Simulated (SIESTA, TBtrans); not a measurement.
## Green-function transport: dicyanobenzene between adatoms on two Au(111) faces, 3 x 3 cell

Aim: how much does the transmission of dicyanobenzene between adatoms on two Au(111) faces, 3 x 3 cell hang on the level of theory, and what does each level cost? The current runs along the third cell vector; the first and last atoms are layers of the leads.

Calculated with SIESTA 5.4.2 and TBtrans 5.4.2; PBE, numerical atomic orbitals (DZP), PseudoDojo norm-conserving files converted to PSML; other levels are named step by step, in the first sound run; inputs show where later runs differ.

**1. Set-up**

The cell holds 88 atoms: 74 Au, 2 N, 8 C and 4 H. Its edges and angles: a = 8.846 Å, b = 8.846 Å, c = 33.200 Å, α = 90.0°, β = 90.0°, γ = 60.0°. Regions: left electrode layer, 27 atoms (27 Au); scattering region, 34 atoms (20 Au, 2 N, 8 C and 4 H); right electrode layer, 27 atoms (27 Au). The structure's axis is c.

Coordinates:

```xyz
88
Lattice="8.8459 0.0000 0.0000 4.4230 7.6608 0.0000 0.0000 0.0000 33.2003" Properties=species:S:1:pos:R:3 pbc="T T T"
Au    0.0000    0.0000    1.2038
Au    1.4743    2.5536    1.2038
Au    2.9486    5.1072    1.2038
Au    2.9486    0.0000    1.2038
Au    4.4230    2.5536    1.2038
Au    5.8973    5.1072    1.2038
Au    5.8973    0.0000    1.2038
Au    7.3716    2.5536    1.2038
Au    8.8459    5.1072    1.2038
Au    1.4743    0.8512    3.6113
Au    2.9486    3.4048    3.6113
Au    4.4230    5.9584    3.6113
Au    4.4230    0.8512    3.6113
Au    5.8973    3.4048    3.6113
Au    7.3716    5.9584    3.6113
Au    7.3716    0.8512    3.6113
Au    8.8459    3.4048    3.6113
Au   10.3202    5.9584    3.6113
Au    2.9486    1.7024    6.0189
Au    4.4230    4.2560    6.0189
Au    5.8973    6.8096    6.0189
Au    5.8973    1.7024    6.0189
Au    7.3716    4.2560    6.0189
Au    8.8459    6.8096    6.0189
Au    8.8459    1.7024    6.0189
Au   10.3202    4.2560    6.0189
Au   11.7945    6.8096    6.0189
Au    4.4230    2.5536    8.1857
N     4.4230    2.5536   10.1957
C     4.4229    2.5536   11.3560
C     4.4229    2.5536   12.7901
H     6.2927    3.6332   12.9585
H     2.5532    1.4740   12.9585
C     3.3750    1.9485   13.4932
C     5.4709    3.1587   13.4932
C     3.3750    1.9485   14.8921
C     5.4709    3.1586   14.8921
H     2.5532    1.4741   15.4268
H     6.2927    3.6331   15.4268
C     4.4230    2.5536   15.5951
C     4.4230    2.5536   17.0293
N     4.4230    2.5536   18.1896
Au    4.4230    2.5536   20.1996
Au    1.4743    0.8512   22.3664
Au    2.9486    3.4048   22.3664
Au    4.4230    5.9584   22.3664
Au    4.4230    0.8512   22.3664
Au    5.8973    3.4048   22.3664
Au    7.3716    5.9584   22.3664
Au    7.3716    0.8512   22.3664
Au    8.8459    3.4048   22.3664
Au   10.3202    5.9584   22.3664
Au    2.9486    1.7024   24.7739
Au    4.4230    4.2560   24.7739
Au    5.8973    6.8096   24.7739
Au    5.8973    1.7024   24.7739
Au    7.3716    4.2560   24.7739
Au    8.8459    6.8096   24.7739
Au    8.8459    1.7024   24.7739
Au   10.3202    4.2560   24.7739
Au   11.7945    6.8096   24.7739
Au    0.0000    0.0000   27.1815
Au    1.4743    2.5536   27.1815
Au    2.9486    5.1072   27.1815
Au    2.9486    0.0000   27.1815
Au    4.4230    2.5536   27.1815
Au    5.8973    5.1072   27.1815
Au    5.8973    0.0000   27.1815
Au    7.3716    2.5536   27.1815
Au    8.8459    5.1072   27.1815
Au    1.4743    0.8512   29.5890
Au    2.9486    3.4048   29.5890
Au    4.4230    5.9584   29.5890
Au    4.4230    0.8512   29.5890
Au    5.8973    3.4048   29.5890
Au    7.3716    5.9584   29.5890
Au    7.3716    0.8512   29.5890
Au    8.8459    3.4048   29.5890
Au   10.3202    5.9584   29.5890
Au    2.9486    1.7024   31.9966
Au    4.4230    4.2560   31.9966
Au    5.8973    6.8096   31.9966
Au    5.8973    1.7024   31.9966
Au    7.3716    4.2560   31.9966
Au    8.8459    6.8096   31.9966
Au    8.8459    1.7024   31.9966
Au   10.3202    4.2560   31.9966
Au   11.7945    6.8096   31.9966
```

**2. One principal layer of the lead**

The half-infinite leads enter through self-energies, which come from the Hamiltonian of one bulk principal layer. This run also gives the lead's Fermi level, to which the junction is matched.

File ELEC.fdf:

```
SystemLabel ELEC
NumberOfAtoms 27
NumberOfSpecies 4
%block ChemicalSpeciesLabel
  1 79 Au
  2 7 N
  3 6 C
  4 1 H
%endblock ChemicalSpeciesLabel
LatticeConstant 1.0 Ang
%block LatticeVectors
  8.845906 0.000000 0.000000
  4.422953 7.660779 0.000000
  0.000000 0.000000 7.222652
%endblock LatticeVectors
AtomicCoordinatesFormat Ang
%block AtomicCoordinatesAndAtomicSpecies
  0.000000 0.000000 1.203775 1
  1.474318 2.553593 1.203775 1
  2.948635 5.107186 1.203775 1
  2.948635 0.000000 1.203775 1
  4.422953 2.553593 1.203775 1
  5.897271 5.107186 1.203775 1
  5.897271 0.000000 1.203775 1
  7.371588 2.553593 1.203775 1
  8.845906 5.107186 1.203775 1
  1.474318 0.851198 3.611326 1
  2.948635 3.404791 3.611326 1
  4.422953 5.958384 3.611326 1
  4.422953 0.851198 3.611326 1
  5.897271 3.404791 3.611326 1
  7.371588 5.958384 3.611326 1
  7.371588 0.851198 3.611326 1
  8.845906 3.404791 3.611326 1
  10.320223 5.958384 3.611326 1
  2.948635 1.702395 6.018877 1
  4.422953 4.255988 6.018877 1
  5.897271 6.809581 6.018877 1
  5.897271 1.702395 6.018877 1
  7.371588 4.255988 6.018877 1
  8.845906 6.809581 6.018877 1
  8.845906 1.702395 6.018877 1
  10.320223 4.255988 6.018877 1
  11.794541 6.809581 6.018877 1
%endblock AtomicCoordinatesAndAtomicSpecies
XC.Functional GGA
XC.Authors PBE
PAO.BasisSize DZP
PAO.EnergyShift 0.01 Ry
PAO.SplitNorm 0.15
Mesh.Cutoff 300 Ry
ElectronicTemperature 300 K
Spin non-polarized
MaxSCFIterations 200
SCF.MustConverge true
SCF.DM.Tolerance 0.0001
SCF.H.Tolerance 0.001 eV
SCF.Mixer.Method Pulay
SCF.Mixer.Weight 0.05
SCF.Mixer.History 10
WriteMullikenPop 1
%block kgrid.MonkhorstPack
  4 0 0 0.0
  0 4 0 0.0
  0 0 14 0.0
%endblock kgrid.MonkhorstPack
Diag.ParallelOverK true
TS.HS.Save true
TS.DE.Save true
```

Run with:

```bash
> OMP_NUM_THREADS=1 mpirun -n 4 siesta ELEC.fdf > dzp.lead.out
```

Output:

```text
[set-up: chosen lines alone; mixer, timer, moment and ruler lines and repeats of a warning are left out throughout]
                           *  WELCOME TO SIESTA  *
reinit: Reading from file ELEC.fdf
reinit: System Label: ELEC
Semicore shell(s) with  8 electrons included in the valence for Au
%block PAO.Basis                 # Define Basis set
# WARNING: This information might be incomplete!
Au                    5                    # Species label, number of l-shells
 n=5   0   1                         # n, l, Nzeta
   2.437
   1.000
 n=6   0   2                         # n, l, Nzeta
   6.130      4.444
   1.000      1.000
 n=5   1   1                         # n, l, Nzeta
   2.867
   1.000
 n=6   1   1                         # n, l, Nzeta
   6.130
   1.000
 n=5   2   2                         # n, l, Nzeta
   4.668      3.122
   1.000      1.000
N                     2                    # Species label, number of l-shells
 n=2   0   2                         # n, l, Nzeta
   3.944      2.617
   1.000      1.000
 n=2   1   2 P   1                   # n, l, Nzeta, Polarization, NzetaPol
   4.781      3.167
   1.000      1.000
C                     2                    # Species label, number of l-shells
 n=2   0   2                         # n, l, Nzeta
   4.484      3.048
   1.000      1.000
 n=2   1   2 P   1                   # n, l, Nzeta, Polarization, NzetaPol
   5.436      3.692
   1.000      1.000
H                     1                    # Species label, number of l-shells
 n=1   0   2 P   1                   # n, l, Nzeta, Polarization, NzetaPol
   5.233      3.529
   1.000      1.000
%endblock PAO.Basis
siesta: System type = bulk
initatomlists: Number of atoms, orbitals, and projectors:     27   513   675
redata: Spin configuration                          = none
redata: Mesh Cutoff                                 =   300.0000 Ry
redata: Max. number of SCF Iter                     =      200
Total number of electrons:   513.000000
siesta: k-grid: Number of k-points = 124
Attempting to read DM from file... Failed...
InitMesh: MESH = 80 x 80 x 80 = 512000
InitMesh: Mesh cutoff (required, used) =   300.000   301.395 Ry
[...]
iscf     Eharris(eV)        E_KS(eV)     FreeEng(eV)     dDmax    Ef(eV) dHmax(eV)
   scf:    1  -108627.005085  -108759.407909  -108759.448964  1.796324  0.653290 11.994354
   scf:    2  -108798.777836  -108779.452378  -108779.488144  0.102115  0.378191 10.612743
   scf:    3  -108880.735139  -108849.945371  -108849.964465  0.660068 -1.448376  0.142286
   scf:    4  -108849.634711  -108849.823436  -108849.842462  0.023311 -1.532359  0.323848
   scf:    5  -108850.010333  -108849.955960  -108849.975327  0.023031 -1.576852  0.017772
   scf:    6  -108849.952146  -108849.954260  -108849.973635  0.001947 -1.564589  0.047842
   scf:    7  -108849.957882  -108849.956253  -108849.975537  0.001714 -1.565677  0.022636
   scf:    8  -108849.956871  -108849.956821  -108849.976017  0.002045 -1.568206  0.010495
mix: Pulay -- inversion failed, > SVD [rank/size] 3 / 7
   scf:    9  -108849.956893  -108849.956868  -108849.976076  0.000442 -1.566187  0.001778
   scf:   10  -108849.956864  -108849.956866  -108849.976079  0.000090 -1.566223  0.000473
SCF Convergence by DM+H criterion
max |DM_out - DM_in|         :     0.0000899296
max |H_out - H_in|      (eV) :     0.0004730190
SCF cycle converged after 10 iterations
[...]
siesta: E_KS(eV) =          -108849.9569
[...]
Max    0.017453    constrained
[...]
siesta: Final energy (eV):
siesta:  Band Struct. =  -16898.982549
siesta:       Kinetic =   31191.780470
siesta:       Hartree =   19979.681488
siesta:         Edftu =       0.000000
siesta:       Eso     =       0.000000
siesta:    Ext. field =       0.000000
siesta:         Exch. =  -18010.371969
siesta:         Corr. =   -1113.691169
siesta:     Bulk bias =       0.000000
siesta:   Exch.-corr. =  -19124.063138
siesta:  Ion-electron =  -74327.798215
siesta:       Ion-ion =  -66569.557471
siesta:       Ekinion =       0.000000
siesta: D3 dispersion =       0.000000
siesta:         Total = -108849.956866
siesta:         Fermi =      -1.566223
[...]
WARNING: BASIS_ENTHALPY and BASIS_HARRIS_ENTHALPY files are deprecated. They will be removed in future releases.
[...]
Mulliken Atomic Populations:
Atom #   charge [q] valence [e]  Species
     1    -0.000243   19.000243  Au
     2     0.000006   18.999994  Au
     3     0.000006   18.999994  Au
     4     0.000006   18.999994  Au
     5     0.000020   18.999980  Au
     6     0.000006   18.999994  Au
     7     0.000006   18.999994  Au
     8     0.000006   18.999994  Au
     9    -0.000070   19.000070  Au
    10     0.000094   18.999906  Au
    11     0.000011   18.999989  Au
    12     0.000094   18.999906  Au
    13     0.000011   18.999989  Au
    14     0.000011   18.999989  Au
    15     0.000065   18.999935  Au
    16     0.000094   18.999906  Au
    17     0.000065   18.999935  Au
    18     0.000065   18.999935  Au
    19    -0.000007   19.000007  Au
    20    -0.000007   19.000007  Au
    21    -0.000100   19.000100  Au
    22    -0.000007   19.000007  Au
    23     0.000023   18.999977  Au
    24     0.000023   18.999977  Au
    25    -0.000100   19.000100  Au
    26     0.000022   18.999978  Au
    27    -0.000100   19.000100  Au
--------------------
 Total     0.000000
[...]
Job completed
Job completed
```

Run time: 3.2 min. Hardware: 4 MPI ranks of Arm Neoverse V1, shared host; peak memory 1.1 GiB.

This step gave:

```
free energy                                    : -108849.9761 eV
Fermi energy                                   : -1.566 eV
orbitals                                       : 513
largest coupling past the next principal layer : 0 eV
```

SIESTA lists orbital radii in bohr. The longest on the lead's atoms, 6.13 bohr, is 3.24 Å, so two such orbitals overlap up to 6.49 Å; the nearest atoms of layers two apart are 9.78 Å apart. The projectors of the pseudopotentials let the Hamiltonian reach a little farther than the overlap.

The open system couples each principal layer to its neighbours alone. The stored Hamiltonian has no element past the next layer.

[end of part 1 of 3]

[Logs are printed without paths, hosts, clocks, repeated set-up lines and the standing remarks that a program may print on its own settings, such as how far it seeks lower states.]

[Hosts, paths, dates, database ids (printed as entryN), source tags and the programs' standing remarks are cut or masked in the printed files.]

[The hand estimate by Mott's formula is printed only where it lies within 25 % of the full integral.]
